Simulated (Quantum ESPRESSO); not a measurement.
# 1T-HfS2, 2 layers, AA stacking: a series in the field along the normal, part 2 of 4

Aim: how the results for 1T-HfS2, 2 layers, AA stacking change with the field along the normal.

Quantum ESPRESSO 7.5; plane-wave DFT, PBE, GBRV ultrasoft pseudopotentials.

So far. Step 2 (Variable-cell relaxation of the reference):  The last row is no step: it is a fresh SCF in the final cell with a new plane-wave basis, -1 meV from the row before.

### 3. Self-consistent run, 0 V/Å

The self-consistent run of this member.

Level of this step: plane-wave DFT, PBE, GBRV ultrasoft pseudopotentials (Quantum ESPRESSO 7.5).

File m0.scf.in:

```
&control
  prefix = 'm0.scf'
  outdir = './out'
  pseudo_dir = './pseudo'
  calculation = 'scf'
  tprnfor = .true.
  tefield = .true.
  dipfield = .true.
/
&system
  ibrav = 0
  nat = 6
  ntyp = 2
  ecutwfc = 40
  ecutrho = 200
  occupations = 'smearing'
  smearing = 'fd'
  degauss = 0.002
  edir = 3
  emaxpos = 0.97
  eopreg = 0.04
  eamp = 0.0
  nbnd = 30
/
&electrons
  conv_thr = 1e-09
  mixing_beta = 0.4
  electron_maxstep = 120
  mixing_mode = 'plain'
/
ATOMIC_SPECIES
  S   32.0600  s_pbe_v1.4.uspp.F.UPF
  Hf  178.4900  hf_pbe_v1.uspp.F.UPF
CELL_PARAMETERS angstrom
  3.61657415000000 0.00000000000000 0.00000000000000
  -1.80828707500000 3.13204508900000 0.00000000000000
  0.00000000000000 0.00000000000000 26.62431838100000
ATOMIC_POSITIONS crystal
  S   0.666666666700 0.333333333300 0.336373307300
  Hf  0.000000000000 0.000000000000 0.390983261900
  S   0.333333333300 0.666666666700 0.445473990700
  S   0.666666666700 0.333333333300 0.554526009300
  Hf  0.000000000000 0.000000000000 0.609016738100
  S   0.333333333300 0.666666666700 0.663626692700
K_POINTS automatic
  12 12 1 0 0 0
```

Started as:

```sh
$ OMP_NUM_THREADS=1 mpirun -n 4 pw.x -nk 4 -in m0.scf.in > m0.scf.out
```

The log of the run:

```text
[banner, memory and clock lines left out]
Program PWSCF v.7.5 starts
[citation notice left out]

[...]
bravais-lattice index     =            0
     lattice parameter (alat)  =       6.8343  a.u.
     unit-cell volume          =    2035.1690 (a.u.)^3
     number of atoms/cell      =            6
     number of atomic types    =            2
     number of electrons       =        48.00
     number of Kohn-Sham states=           30
     kinetic-energy cutoff     =      40.0000  Ry
     charge density cutoff     =     200.0000  Ry
     scf convergence threshold =      1.0E-09
     mixing beta               =       0.4000
     number of iterations used =            8  plain     mixing
     Exchange-correlation= SLA  PW   PBE  PBE
                           (   1   4   3   4   0   0   0)

[...]
PseudoPot. # 1 for S  read from file:
     ./pseudo/s_pbe_v1.4.uspp.F.UPF
     Pseudo is Ultrasoft + core correction, Zval =  6.0
     Generated by new atomic code, or converted to UPF format
     Using radial grid of  907 points,  6 beta functions with:
                l(1) =   0
                l(2) =   0
                l(3) =   1
                l(4) =   1
                l(5) =   2
                l(6) =   2
     Q(r) pseudized with  8 coefficients,  rinner =    1.300   1.300   1.300
                                                       1.300   1.300

     PseudoPot. # 2 for Hf read from file:
     ./pseudo/hf_pbe_v1.uspp.F.UPF
     Pseudo is Ultrasoft + core correction, Zval = 12.0
     Generated by new atomic code, or converted to UPF format
     Using radial grid of  921 points,  8 beta functions with:
                l(1) =   0
                l(2) =   0
                l(3) =   0
                l(4) =   1
                l(5) =   1
                l(6) =   2
                l(7) =   2
                l(8) =   3
     Q(r) pseudized with  6 coefficients,  rinner =    1.200   1.200   1.200
                                                       1.200   1.200   1.200
                                                       1.200

     atomic species   valence    mass     pseudopotential
     S                 6.00    32.06000     S ( 1.00)
     Hf               12.00   178.49000     Hf( 1.00)

     No symmetry found

[...]
number of k points=    74  Fermi-Dirac smearing, width (Ry)=  0.0020
[...]
Dense  grid:    97451 G-vectors     FFT dimensions: (  32,  32, 240)

     Smooth grid:    69593 G-vectors     FFT dimensions: (  27,  27, 216)

     Check: negative core charge=   -0.000016

     Initial potential from superposition of free atoms

     starting charge      43.9998, renormalised to      48.0000

     negative rho (up, down):  2.263E-01 0.000E+00

     Adding external electric field

     Computed dipole along edir(3) :
        Dipole               -0.0000 Ry au,         -0.0000 Debye
        Dipole field         -0.0000 Ry au,

        Potential amp.        0.0000 Ry
        Total length         48.3002 bohr

     Starting wfcs are   42 randomized atomic wfcs

     per-process dynamical memory:   147.3 Mb

     Self-consistent Calculation

     iteration #  1     ecut=    40.00 Ry     beta= 0.40
     Davidson diagonalization with overlap
     ethr =  1.00E-02,  avg # of iterations =  4.0

     negative rho (up, down):  2.185E-01 0.000E+00

     Adding external electric field

     Computed dipole along edir(3) :
        Dipole                0.0004 Ry au,          0.0010 Debye
        Dipole field          0.0000 Ry au,

        Potential amp.       -0.0002 Ry
        Total length         48.3002 bohr

     total energy              =    -414.86158082 Ry
     estimated scf accuracy    <       2.13497951 Ry

     iteration #  2     ecut=    40.00 Ry     beta= 0.40
[...]
negative rho (up, down):  2.174E-01 0.000E+00

[...]
Dipole               -0.0002 Ry au,         -0.0004 Debye
[...]
total energy              =    -414.94639997 Ry
     estimated scf accuracy    <       0.40333382 Ry

     iteration #  3     ecut=    40.00 Ry     beta= 0.40
[...]
negative rho (up, down):  2.187E-01 0.000E+00

[...]
Dipole                0.0006 Ry au,          0.0014 Debye
[...]
total energy              =    -415.00456844 Ry
     estimated scf accuracy    <       0.04561723 Ry

     iteration #  4     ecut=    40.00 Ry     beta= 0.40
[...]
negative rho (up, down):  2.203E-01 0.000E+00

[...]
Dipole               -0.0021 Ry au,         -0.0054 Debye
[...]
total energy              =    -415.01469561 Ry
     estimated scf accuracy    <       0.01199630 Ry

     iteration #  5     ecut=    40.00 Ry     beta= 0.40
[...]
negative rho (up, down):  2.205E-01 0.000E+00

[...]
Dipole                0.0009 Ry au,          0.0022 Debye
[...]
total energy              =    -415.01740181 Ry
     estimated scf accuracy    <       0.00605004 Ry

     iteration #  6     ecut=    40.00 Ry     beta= 0.40
[...]
negative rho (up, down):  2.206E-01 0.000E+00

[...]
Dipole               -0.0010 Ry au,         -0.0027 Debye
[...]
total energy              =    -415.01699051 Ry
     estimated scf accuracy    <       0.00156096 Ry

[...]
iteration # 12     ecut=    40.00 Ry     beta= 0.40
[...]
negative rho (up, down):  2.209E-01 0.000E+00

[...]
Dipole                0.0000 Ry au,          0.0000 Debye
[...]
total energy              =    -415.01758132 Ry
     estimated scf accuracy    <       0.00000004 Ry

     iteration # 13     ecut=    40.00 Ry     beta= 0.40
[...]
negative rho (up, down):  2.209E-01 0.000E+00

[...]
Dipole               -0.0000 Ry au,         -0.0000 Debye
[...]
total energy              =    -415.01758133 Ry
     estimated scf accuracy    <          1.6E-09 Ry

     iteration # 14     ecut=    40.00 Ry     beta= 0.40
[...]
negative rho (up, down):  2.209E-01 0.000E+00

[...]
Dipole                0.0000 Ry au,          0.0000 Debye
[...]
total energy              =    -415.01758134 Ry
     estimated scf accuracy    <          2.4E-09 Ry

     iteration # 15     ecut=    40.00 Ry     beta= 0.40
[...]
negative rho (up, down):  2.209E-01 0.000E+00

[...]
Dipole               -0.0000 Ry au,         -0.0000 Debye
[...]
End of self-consistent calculation

          k = 0.0000 0.0000 0.0000 (  8621 PWs)   bands (ev):

   -62.2517 -62.2517 -30.9185 -30.9182 -30.8062 -30.8062 -30.8061 -30.8061
   -13.3120 -13.1617 -11.9413 -11.7149  -4.8107  -4.1746  -2.9701  -2.9701
    -2.9442  -2.9442  -1.6886  -0.7129  -0.4091  -0.4091  -0.3283  -0.3283
     1.7337   1.7337   1.7598   1.7598   2.4074   2.5726

          k = 0.0000 0.0962 0.0000 (  8600 PWs)   bands (ev):

   -62.2512 -62.2512 -30.9158 -30.9155 -30.8199 -30.8199 -30.8092 -30.8092
   -13.2307 -13.0808 -11.9410 -11.7244  -4.7195  -4.1017  -3.1851  -3.0892
    -2.9314  -2.8999  -1.4423  -0.9475  -0.8372  -0.6142  -0.5940  -0.5194
     1.7517   1.7843   1.9843   2.0115   2.5458   2.7670

[...]
the Fermi energy is     0.2195 ev

!    total energy              =    -415.01758134 Ry
     estimated scf accuracy    <          4.8E-10 Ry
     smearing contrib. (-TS)   =      -0.00000000 Ry
     internal energy E=F+TS    =    -415.01758134 Ry

     The total energy is F=E-TS. E is the sum of the following terms:
     one-electron contribution =   -2208.36202991 Ry
     hartree contribution      =    1106.60677075 Ry
     xc contribution           =    -185.33587698 Ry
     ewald contribution        =     872.07355480 Ry
     electric field correction =       0.00000000 Ry

     convergence has been achieved in  15 iterations

     negative rho (up, down):  2.209E-01 0.000E+00

     Forces acting on atoms (cartesian axes, Ry/au):

     atom    1 type  1   force =    -0.00000002   -0.00000003   -0.00315250
     atom    2 type  2   force =     0.00000005   -0.00000002   -0.00314059
     atom    3 type  1   force =    -0.00000002    0.00000002   -0.00104079
     atom    4 type  1   force =    -0.00000000   -0.00000001    0.00103930
     atom    5 type  2   force =    -0.00000003    0.00000003    0.00314300
     atom    6 type  1   force =     0.00000002    0.00000001    0.00315158

     Total force =     0.006463     Total SCF correction =     0.000022

[...]
```

Run time: 3.4 min. Hardware: 4 MPI ranks of Arm Neoverse V1, shared host; peak memory 1.2 GiB.

Numbers from this step:

| Item | Value |
| --- | --- |
| free energy | -5646.6019 eV |
| Fermi energy | 0.2195 eV |
| dipole along the normal | 0 e·Å |
| valence top, on the run's zero | -0.3283 eV |
| conduction bottom, on the run's zero | 0.8601 eV |
| gap by band count | 1.188 eV |

### 4. Potential by pp.x, 0 V/Å

plot_num = 11 writes the bare and Hartree potential, from which vacuum levels or, in a crystal, the mean potential are read.

File m0.pot.in:

```
&inputpp
  prefix = 'm0.scf'
  outdir = './out'
  filplot = 'm0.pot.dat'
  plot_num = 11
/
```

Started as:

```sh
$ OMP_NUM_THREADS=1 mpirun -n 4 pp.x -in m0.pot.in > m0.pot.out
```

The log of the run:

```text
[banner, memory and clock lines left out]
Program POST-PROC v.7.5 starts

          URL

     ./out/m0.scf.save/

     IMPORTANT: XC functional enforced from input :
     Exchange-correlation= PBE
                           (   1   4   3   4   0   0   0)
     Any further DFT definition will be discarded
     Please, verify this is what you really want

     Check: negative core charge=   -0.000016

     negative rho (up, down):  2.209E-01 0.000E+00

     Adding external electric field

     Computed dipole along edir(3) :
        Dipole               -0.0000 Ry au,         -0.0000 Debye
        Dipole field         -0.0000 Ry au,

        Potential amp.        0.0000 Ry
        Total length         48.3002 bohr

     Calling punch_plot, plot_num =  11

     Adding external electric field

     Computed dipole along edir(3) :
        Dipole               -0.0000 Ry au,         -0.0000 Debye
        Dipole field         -0.0000 Ry au,

        Potential amp.        0.0000 Ry
        Total length         48.3002 bohr

     Writing data to file  m0.pot.dat
     Message from routine chdens:
     namelist plot not found or invalid, exiting
```

Elapsed: 1.3 s, on 4 MPI ranks; peak memory 0.19 GiB.

Numbers from this step:

| Quantity | Value |
| --- | --- |
| slope of the potential above | 2.24e-5 eV/Å |
| upper vacuum line continued to the top atoms, over the valence top | 6.366 eV |
| slope of the potential below | -2.42e-5 eV/Å |
| lower vacuum line continued to the bottom atoms, over the valence top | 6.366 eV |
| vacuum level at the upper face over the valence top of the mesh | 6.366 eV |
| vacuum level at the lower face over the valence top of the mesh | 6.366 eV |

The potential energy, planar mean oscillates, so the rows of the table below give means over windows of 1 Å about each position, cut where the curve ends. Its maxima inside the range that stand out by 2 % of the span (Å: eV): 10.4: -4.94, 13.3: 5.51, 16.2: -4.94. Its minima: 9.0: -9.35, 11.8: -9.43, 14.9: -9.43, 17.6: -9.35.

Electrostatic potential energy of an electron, with the sawtooth; zero at the highest filled level of the SCF mesh. Potential energy, planar mean against z; means over each step:

z (Å), potential energy, planar mean (eV) and a bar from the least value:
```
        0       6.37 ##############################
        1       6.37 ##############################
        2       6.37 ##############################
        3       6.37 ##############################
        4       6.37 ##############################
        5       6.37 ##############################
        6       6.36 ##############################
        7       6.24 ##############################
        8       3.47 ########################
        9      -7.37 #
       10      -5.26 #####
       11      -5.64 ####
       12      -6.31 ###
       13       4.44 ##########################
       14       1.39 ###################
       15      -7.65 
       16      -5.20 #####
       17      -6.22 ###
       18      -4.19 #######
       19       5.46 ############################
       20       6.33 ##############################
       21       6.36 ##############################
       22       6.37 ##############################
       23       6.37 ##############################
       24       6.37 ##############################
       25       6.37 ##############################
       26       6.37 ##############################
```

(Continued in part 3 of 4.)

[Logs are printed without paths, hosts, clocks, repeated set-up lines and the standing remarks that a program may print on its own settings, such as how far it seeks lower states.]

[Hosts, paths, dates, database ids (printed as entryN), source tags and the programs' standing remarks are cut or masked in the printed files.]

[Maps of the electrostatic potential energy from the unnamed code leave out the sawtooth potential of an applied field or a dipole correction, so their vacuum need not be flat; planar profiles and work functions include it.]
